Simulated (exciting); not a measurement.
# Core excitons at the Mg K edge of MgS (Niningerite), part 2 of 3

Aim: the Mg K absorption edge of MgS (Niningerite) with the electron–hole interaction treated explicitly, and what each term of the kernel does.

exciting sodium; X-ray absorption, core-level Bethe-Salpeter equation, exchange and statically screened direct term, Tamm-Dancoff, all-electron LAPW+lo LDA.

So far. Step 3 (A richer basis for the empty states): Against the first ground state the total energy moves by -5 meV an atom and the gap by -0.01 eV.

## 4. Screening, kernels and BSE for Mg atom 2

The absorber has 6 S at 2.60 Å (octahedral, site symmetry m-3m).

File input.xml:

```
<input>
  <title>MgS</title>
  <structure speciespath="." autormt="false" epslat="1.0e-5">
    <crystal>
      <basevect>0.0000000000 4.9164059712 4.9164059712</basevect>
      <basevect>4.9164059712 0.0000000000 4.9164059712</basevect>
      <basevect>4.9164059712 4.9164059712 0.0000000000</basevect>
    </crystal>
    <species speciesfile="S.xml" rmt="2.300">
      <atom coord="0.5000000000 0.5000000000 0.5000000000"/>
    </species>
    <species speciesfile="Mg.xml" rmt="2.300">
      <atom coord="0.0000000000 0.0000000000 0.0000000000"/>
    </species>
  </structure>
  <groundstate do="skip" xctype="LDA_PW" ngridk="5 5 5" rgkmax="7" gmaxvr="14" nempty="8" swidth="0.001" maxscl="100" epsengy="1e-5"/>
  <xs xstype="BSE" ngridk="5 5 5" ngridq="5 5 5" vkloff="0.097 0.273 0.493" rgkmax="7" nempty="19" gqmax="3" lmaxapwwf="5" lmaxemat="2" broad="0.01654" tevout="true">
    <energywindow intv="45.535 47.152" points="440"/>
    <screening screentype="full" nempty="35"/>
    <BSE xas="true" xasspecies="2" xasatom="1" xasedge="K" bsetype="singlet" nstlxas="1 15"/>
    <qpointset>
      <qpoint>0 0 0</qpoint>
    </qpointset>
    <plan>
      <doonly task="xsgeneigvec"/>
      <doonly task="writepmatxs"/>
      <doonly task="scrgeneigvec"/>
      <doonly task="scrwritepmat"/>
      <doonly task="screen"/>
      <doonly task="scrcoulint"/>
      <doonly task="exccoulint"/>
    </plan>
  </xs>
</input>
```

File input.xml for the last start (plan only):

```
  <plan>
    <doonly task="bse"/>
  </plan>
```

Launch:

```sh
$ OMP_NUM_THREADS=1 mpirun -n 2 exciting
$ OMP_NUM_THREADS=2 exciting
```

Numbers of over 12 decimals in the logs are rounded to 6 here.

The log of the run:

```text
| EXCITING SODIUM started for task xsgeneigvec ( 301)                          =
One-shot GS runs for BSE calculations
One-shot GS runs for k+qmt/2 grids
Info(xsgeneigvec): Generating eigenvectors for Q-point      1
Info(xsgeneigvec): Generation of eigenvectors finished
| EXCITING SODIUM started for task writepmatxs ( 320)                          =
Info(writepmatxs): Momentum matrix elements finished
| EXCITING SODIUM started for task scrgeneigvec ( 401)                         =
One-shot GS runs for BSE calculations
One-shot GS runs for k+qmt/2 grids
Info(xsgeneigvec): Generating eigenvectors for Q-point      1
Using screening GS parameters.
Info(xsgeneigvec): Generation of eigenvectors finished
| EXCITING SODIUM started for task scrwritepmat ( 420)                         =
Info(writepmatxs): Momentum matrix elements finished
Info(scrwritepmat): Momentum matrix elements for screening finished
| EXCITING SODIUM started for task screen ( 430)                               =
Info(screenlauncher): Calculating screening for unshifted q-grid.
Info(screenlauncher): Number of q points:      10
Info(screenlauncher): lowest (partially)  unoccupied state:      9
Info(screenlauncher): highest (partially) occupied state  :      8
Info(screenlauncher): number of occupied states considered:    8
Info(screenlauncher): number of unoccupied states considered:   36
Info(screenlauncher): Starting loop over q-points
Info(screenlauncher): Screening for unshifted q-grid finished
Info(screenlauncher): Screening finished
| EXCITING SODIUM started for task scrcoulint ( 440)                           =
Info(scrcoulintlauncher): Setting up screened Coulomb interaction matrix W.
Info(scrcoulintlauncher): Using momentum transfer vectors from list :   1 to  1
Info(scrcoulintlauncher): Calculating screened Coulomb interaction matrix W
Info(scrcoulintlauncher): Momentum transfer list index: iqmt=  1
Info(scrcoulintlauncher): Momentum transfer: vqmtl=   0.000   0.000   0.000
Info(scrcoulintlauncher): Calculating RR block of W
Info(scrcoulint): Inspecting occupations...
Info(setranges_modxs): Number of non-reduced k-points:      125
Info(setranges_modxs): Number of states considered:       28
Info(setranges_modxs): Number of (partially) occupied states:        2
Info(setranges_modxs): Highest (partially) occupied states:        8
Info(setranges_modxs): Number of (partially) unoccupied states:       20
Info(setranges_modxs): Lowest (partially) unoccupied states:        9
Info(scrcoulint): Selecting transitions...
Info(select_transitions): Inspecting transitions in the  band interval:
  lowest occupied state:   1
  highest occupied state:   2
  lowest unoccupied state:   9
  highest unoccupied state:  23
  Opening gap with a scissor of:      0.000/H      0.000/eV
Info(select_transitions): Number of participating transitions:    3750
Info(scrcoulint): Size of file SCCLI will be about     0.105612 GB
Info(scrcoulint): Using q-grid
Info(scrcoulint): Number of reduced q-points:     10
Info(scrcoulint): Number of non-reduced q-points:    125
Info(scrcoulint): Calculating W(G1,G2,qr) fourier coefficients
Info(scrcoulint): Calculating W matrix elements
Info(scrcoulintlauncher): Screened coulomb interaction finished for iqmt=   1
| EXCITING SODIUM started for task exccoulint ( 441)                           =
Info(exccoulintlauncher): Setting up exchange interaction matrix V.
Info(exccoulintlauncher): Using momentum transfer vectors from list :   1 to  1
Info(exccoulintlauncher):Calculating exchange interaction matrix V
Info(exccoulintlauncher): Momentum transfer list index: iqmt=  1
Info(exccoulintlauncher): Momentum transfer: vqmtl=   0.000   0.000   0.000
Info(exccoulintlauncher): Calculating RR block of V
Info(exccoulint): Inspecting occupations...
Info(setranges_modxs): Number of non-reduced k-points:      125
Info(setranges_modxs): Number of states considered:       28
Info(setranges_modxs): Number of (partially) occupied states:        2
Info(setranges_modxs): Highest (partially) occupied states:        8
Info(setranges_modxs): Number of (partially) unoccupied states:       20
Info(setranges_modxs): Lowest (partially) unoccupied states:        9
Info(exccoulint): Selecting transitions...
Info(select_transitions): Inspecting transitions in the  band interval:
  lowest occupied state:   1
  highest occupied state:   2
  lowest unoccupied state:   9
  highest unoccupied state:  23
  Opening gap with a scissor of:      0.000/H      0.000/eV
Info(select_transitions): Number of participating transitions:    3750
Info(exccoulint): Size of file EXCLI will be about     0.105612 GB
Info(exccoulint): Generating plane wave matrix elements for momentum transfer iqmt=   1
  Timing (in seconds)	   :     446.409
Info(exccoulint): Generating V matrix elements
Info(exccoulint): Zeroing Coulomb potential at G+qmt index:  1
Info(exccoulintlauncher): Exchange interaction finished for iqmt=   1
| EXCITING SODIUM started for task bse ( 445)                                  =
Info(bselauncher): Init time:    0.410189
Info(bselauncher): Setting up and diagonalizing BSE Hamiltonian.
Info(bselauncher): Using momentum transfer vectors from list :   1 to  1
Info(bselauncher): Distributing qmt-points over   1 processes.
Info(bselauncher): BSE type: singlet
Info(bselauncher): Momentum transfer list index: iqmt=  1
Info(bselauncher): Momentum transfer: vqmtl=   0.000   0.000   0.000
Info(bse): Inspecting occupations...
Info(setranges_modxs): Number of non-reduced k-points:      125
Info(setranges_modxs): Number of states considered:       28
Info(setranges_modxs): Number of (partially) occupied states:        2
Info(setranges_modxs): Highest (partially) occupied states:        8
Info(setranges_modxs): Number of (partially) unoccupied states:       20
Info(setranges_modxs): Lowest (partially) unoccupied states:        9
Info(select_transitions): Inspecting transitions in the  band interval:
  lowest occupied state:   1
  highest occupied state:   2
  lowest unoccupied state:   9
  highest unoccupied state:  23
  Opening gap with a scissor of:      0.000/H      0.000/eV
Info(select_transitions): Number of participating transitions:    3750
Info(bse): Selecting transitions...
Info(bse):bsegap (eV):  1250.786942
Info(bse): Assembling BSE matrix
  RR/RA blocks of global BSE-Hamiltonian:
  Size of the Hamiltonian:    3750
  Number of k-points:     125
  Distributing matrix to   1 processes
  Local matrix shape   3750 x  3750
Info(bse): max local RAM needed for BSE matrices ~     0.209548 GB
Info(setup_bse_block): Setting up RR part of hamiltonian
Info(setup_bse_block): Singlet spin state
Info(bse): Diagonalizing RR Hamiltonian (TDA)
Info(bse): Invoking Lapack routine ZHEEVR
      3750 eigen solutions found in the interval:
         i1=       1 i2=    3750
Info(bse): Writing excition energies and oscillator strengths to text file.
Info(makespectrum_dist): Making spectrum using formula for coupling with time reversed AR basis.
Info(makespectrum_dist): Using formalism for vanishing momentum transfer.
Info(writederived): Writing quantities derived from the macroscopic dielectric function.
Info(bselauncher): Spectrum finished for iqmt=  1
Info(bselauncher): All done for BSE type singlet
```

It took 16 min on 2 MPI ranks of Arm Neoverse V1, shared host.

Wall time by task: xsgeneigvec 2.7 s, writepmatxs 9.1 s, scrgeneigvec 2.3 s, scrwritepmat 1.7 s, screen 71 s, scrcoulint 6.3 min, exccoulint 7.5 min, bse 48 s.

The Mg K spectrum of Mg atom 2 (energy from the Kohn–Sham onset, core level to the lowest empty state found on the meshes used, 1250.79 eV; the shifted mesh sets it, since it comes nearer the band minimum than the ground-state mesh; Im ε scaled to the maximum of the singlet run; cut below the end of the band set):

| E (eV) | Im ε |
| --- | --- |
| -3.5 | 0.02 |
| -3.0 | 0.03 |
| -2.5 | 0.03 |
| -2.0 | 0.05 |
| -1.5 | 0.06 |
| -1.0 | 0.09 |
| -0.5 | 0.16 |
| 0.0 | 0.34 |
| 0.5 | 0.71 |
| 1.0 | 1.00 |
| 1.5 | 0.85 |
| 2.0 | 0.65 |
| 2.5 | 0.65 |
| 3.0 | 0.68 |
| 3.5 | 0.57 |
| 4.0 | 0.49 |
| 4.5 | 0.40 |
| 5.0 | 0.35 |
| 5.5 | 0.30 |
| 6.0 | 0.27 |
| 6.5 | 0.25 |
| 7.0 | 0.26 |
| 7.5 | 0.30 |
| 8.0 | 0.39 |
| 8.5 | 0.48 |
| 9.0 | 0.44 |
| 9.5 | 0.37 |
| 10.0 | 0.32 |
| 10.5 | 0.29 |
| 11.0 | 0.28 |
| 11.5 | 0.28 |
| 12.0 | 0.28 |
| 12.5 | 0.26 |
| 13.0 | 0.24 |
| 13.5 | 0.20 |
| 14.0 | 0.19 |
| 14.5 | 0.19 |
| 15.0 | 0.18 |
| 15.5 | 0.18 |
| 16.0 | 0.17 |
| 16.5 | 0.15 |
| 17.0 | 0.14 |
| 17.5 | 0.14 |
| 18.0 | 0.14 |

Maxima (height): 1.1 eV (1.00), 2.9 eV (0.69) and 8.6 eV (0.48).

The Hamiltonian has 3750 rows. The lowest groups of eigenvalues and the brightest ones, on the scale above. Core spinors bring spin-forbidden partners, so dark means forbidden by spin or by symmetry, and the shifted mesh splits states that symmetry would keep together:

| energy (eV) | states within 10 meV | relative strength |
| --- | --- | --- |
| -1.345 | 2 | dark |
| -0.338 | 2 | 0.021 |
| -0.108 | 2 | 0.038 |
| 0.043 | 2 | 0.096 |
| 0.104 | 2 | 0.097 |
| 0.184 | 2 | 0.12 |
| 0.512 | 2 | 0.62 |
| 0.608 | 4 | 1.00 |
| 0.882 | 2 | 0.88 |
| 0.909 | 2 | 0.57 |
| 0.941 | 2 | 0.80 |
| 1.407 | 4 | 0.65 |
| 2.813 | 4 | 0.69 |

## 5. Independent particles

input.xml: that of step 4 with these lines changed.

```diff
@@ -19,3 +19,3 @@
     <screening screentype="full" nempty="35"/>
-    <BSE xas="true" xasspecies="2" xasatom="1" xasedge="K" bsetype="singlet" nstlxas="1 15"/>
+    <BSE xas="true" xasspecies="2" xasatom="1" xasedge="K" bsetype="IP" nstlxas="1 15"/>
     <qpointset>
@@ -24,9 +24,3 @@
     <plan>
-      <doonly task="xsgeneigvec"/>
-      <doonly task="writepmatxs"/>
-      <doonly task="scrgeneigvec"/>
-      <doonly task="scrwritepmat"/>
-      <doonly task="screen"/>
-      <doonly task="scrcoulint"/>
-      <doonly task="exccoulint"/>
+      <doonly task="bse"/>
     </plan>
```

Launch:

```sh
$ OMP_NUM_THREADS=2 exciting
```

The log of the run:

```text
| EXCITING SODIUM started for task bse ( 445)                                  =
Info(bselauncher): Init time:    0.407187
Info(bselauncher): Setting up and diagonalizing BSE Hamiltonian.
Info(bselauncher): Using momentum transfer vectors from list :   1 to  1
Info(bselauncher): Distributing qmt-points over   1 processes.
Info(bselauncher): BSE type: IP
Info(bselauncher): Momentum transfer list index: iqmt=  1
Info(bselauncher): Momentum transfer: vqmtl=   0.000   0.000   0.000
Info(bse): Inspecting occupations...
Info(setranges_modxs): Number of non-reduced k-points:      125
[...]
highest unoccupied state:  23
  Opening gap with a scissor of:      0.000/H      0.000/eV
Info(select_transitions): Number of participating transitions:    3750
Info(bse): Selecting transitions...
Info(bse):bsegap (eV):  1250.786942
Info(bse): IP requested, nothing much to do
Info(bse): Writing excition energies and oscillator strengths to text file.
Info(makespectrum_dist): Making spectrum using formula for coupling with time reversed AR basis.
Info(makespectrum_dist): Using formalism for vanishing momentum transfer.
Info(writederived): Writing quantities derived from the macroscopic dielectric function.
Info(bselauncher): Spectrum finished for iqmt=  1
Info(bselauncher): All done for BSE type IP
```

The job ended after 1.5 s (2 threads).

Maxima (height): 5.4 eV (0.49), 10.2 eV (0.47) and 13.5 eV (0.44). Against the singlet run the r.m.s. difference is 70 %. Moving the earlier curve by +3.4 eV leaves 42 %. The highest maximum lies at 5.4 eV (0.49), against 1.1 eV (1.00).

## 6. Exchange alone

input.xml: that of step 5 with these lines changed.

```diff
@@ -19,3 +19,3 @@
     <screening screentype="full" nempty="35"/>
-    <BSE xas="true" xasspecies="2" xasatom="1" xasedge="K" bsetype="IP" nstlxas="1 15"/>
+    <BSE xas="true" xasspecies="2" xasatom="1" xasedge="K" bsetype="RPA" nstlxas="1 15"/>
     <qpointset>
```

Launch:

```sh
$ OMP_NUM_THREADS=2 exciting
```

The log of the run:

```text
| EXCITING SODIUM started for task bse ( 445)                                  =
Info(bselauncher): Init time:    0.406134
Info(bselauncher): Setting up and diagonalizing BSE Hamiltonian.
Info(bselauncher): Using momentum transfer vectors from list :   1 to  1
Info(bselauncher): Distributing qmt-points over   1 processes.
Info(bselauncher): BSE type: RPA
Info(bselauncher): Momentum transfer list index: iqmt=  1
Info(bselauncher): Momentum transfer: vqmtl=   0.000   0.000   0.000
Info(bse): Inspecting occupations...
Info(setranges_modxs): Number of non-reduced k-points:      125
[...]
Info(setup_bse_block): Setting up RR part of hamiltonian
Info(setup_bse_block): Using RPA approximation
Info(bse): Diagonalizing RR Hamiltonian (TDA)
Info(bse): Invoking Lapack routine ZHEEVR
      3750 eigen solutions found in the interval:
         i1=       1 i2=    3750
Info(bse): Writing excition energies and oscillator strengths to text file.
Info(makespectrum_dist): Making spectrum using formula for coupling with time reversed AR basis.
Info(makespectrum_dist): Using formalism for vanishing momentum transfer.
Info(writederived): Writing quantities derived from the macroscopic dielectric function.
Info(bselauncher): Spectrum finished for iqmt=  1
Info(bselauncher): All done for BSE type RPA
```

Run time: 48 s. Hardware: 2 threads.

Maxima (height): 5.4 eV (0.49), 10.2 eV (0.47) and 13.5 eV (0.44). The spectrum is that of the independent-particle run within 1 %.

## 7. Local-field cutoff

Changed against the first singlet run: cutoff of the screened term (bohr⁻¹) from 3 to 4.

input.xml: that of step 6 with these lines changed.

```diff
@@ -16,6 +16,6 @@
   <groundstate do="skip" xctype="LDA_PW" ngridk="5 5 5" rgkmax="7" gmaxvr="14" nempty="8" swidth="0.001" maxscl="100" epsengy="1e-5"/>
-  <xs xstype="BSE" ngridk="5 5 5" ngridq="5 5 5" vkloff="0.097 0.273 0.493" rgkmax="7" nempty="19" gqmax="3" lmaxapwwf="5" lmaxemat="2" broad="0.01654" tevout="true">
+  <xs xstype="BSE" ngridk="5 5 5" ngridq="5 5 5" vkloff="0.097 0.273 0.493" rgkmax="7" nempty="19" gqmax="4" lmaxapwwf="5" lmaxemat="2" broad="0.01654" tevout="true">
     <energywindow intv="45.535 47.152" points="440"/>
     <screening screentype="full" nempty="35"/>
-    <BSE xas="true" xasspecies="2" xasatom="1" xasedge="K" bsetype="RPA" nstlxas="1 15"/>
+    <BSE xas="true" xasspecies="2" xasatom="1" xasedge="K" bsetype="singlet" nstlxas="1 15"/>
     <qpointset>
@@ -24,3 +24,5 @@
     <plan>
-      <doonly task="bse"/>
+      <doonly task="xsgeneigvec"/>
+      <doonly task="screen"/>
+      <doonly task="scrcoulint"/>
     </plan>
```

File input.xml for the exchange start (cutoff and plan only):

```
  gqmax="3"
  <plan>
    <doonly task="exccoulint"/>
  </plan>
```

File input.xml for the last start (plan only):

```
  <plan>
    <doonly task="bse"/>
  </plan>
```

Launch:

```sh
$ OMP_NUM_THREADS=1 mpirun -n 2 exciting
$ OMP_NUM_THREADS=1 mpirun -n 2 exciting
$ OMP_NUM_THREADS=2 exciting
```

The log of the run:

```text
| EXCITING SODIUM started for task xsgeneigvec ( 301)                          =
One-shot GS runs for BSE calculations
One-shot GS runs for k+qmt/2 grids
Info(xsgeneigvec): Generating eigenvectors for Q-point      1
Info(xsgeneigvec): Generation of eigenvectors finished
| EXCITING SODIUM started for task screen ( 430)                               =
Info(screenlauncher): Calculating screening for unshifted q-grid.
Info(screenlauncher): Number of q points:      10
Info(screenlauncher): lowest (partially)  unoccupied state:      9
[...]
Info(setup_bse_block): Setting up RR part of hamiltonian
Info(setup_bse_block): Singlet spin state
Info(bse): Diagonalizing RR Hamiltonian (TDA)
Info(bse): Invoking Lapack routine ZHEEVR
      3750 eigen solutions found in the interval:
         i1=       1 i2=    3750
Info(bse): Writing excition energies and oscillator strengths to text file.
Info(makespectrum_dist): Making spectrum using formula for coupling with time reversed AR basis.
Info(makespectrum_dist): Using formalism for vanishing momentum transfer.
Info(writederived): Writing quantities derived from the macroscopic dielectric function.
Info(bselauncher): Spectrum finished for iqmt=  1
Info(bselauncher): All done for BSE type singlet
```

It took 22 min on 2 MPI ranks.

Wall time by task: xsgeneigvec 2.8 s, screen 2.2 min, scrcoulint 12 min, exccoulint 7.5 min, bse 52 s.

[end of part 2 of 3]

[Banner, clock and machine lines of the logs are left out without a mark of their own.]

[Logs are printed without paths, hosts, clocks, repeated set-up lines and the standing remarks that a program may print on its own settings, such as how far it seeks lower states.]

[Hosts, paths, dates, database ids (printed as entryN), source tags and the programs' standing remarks are cut or masked in the printed files.]
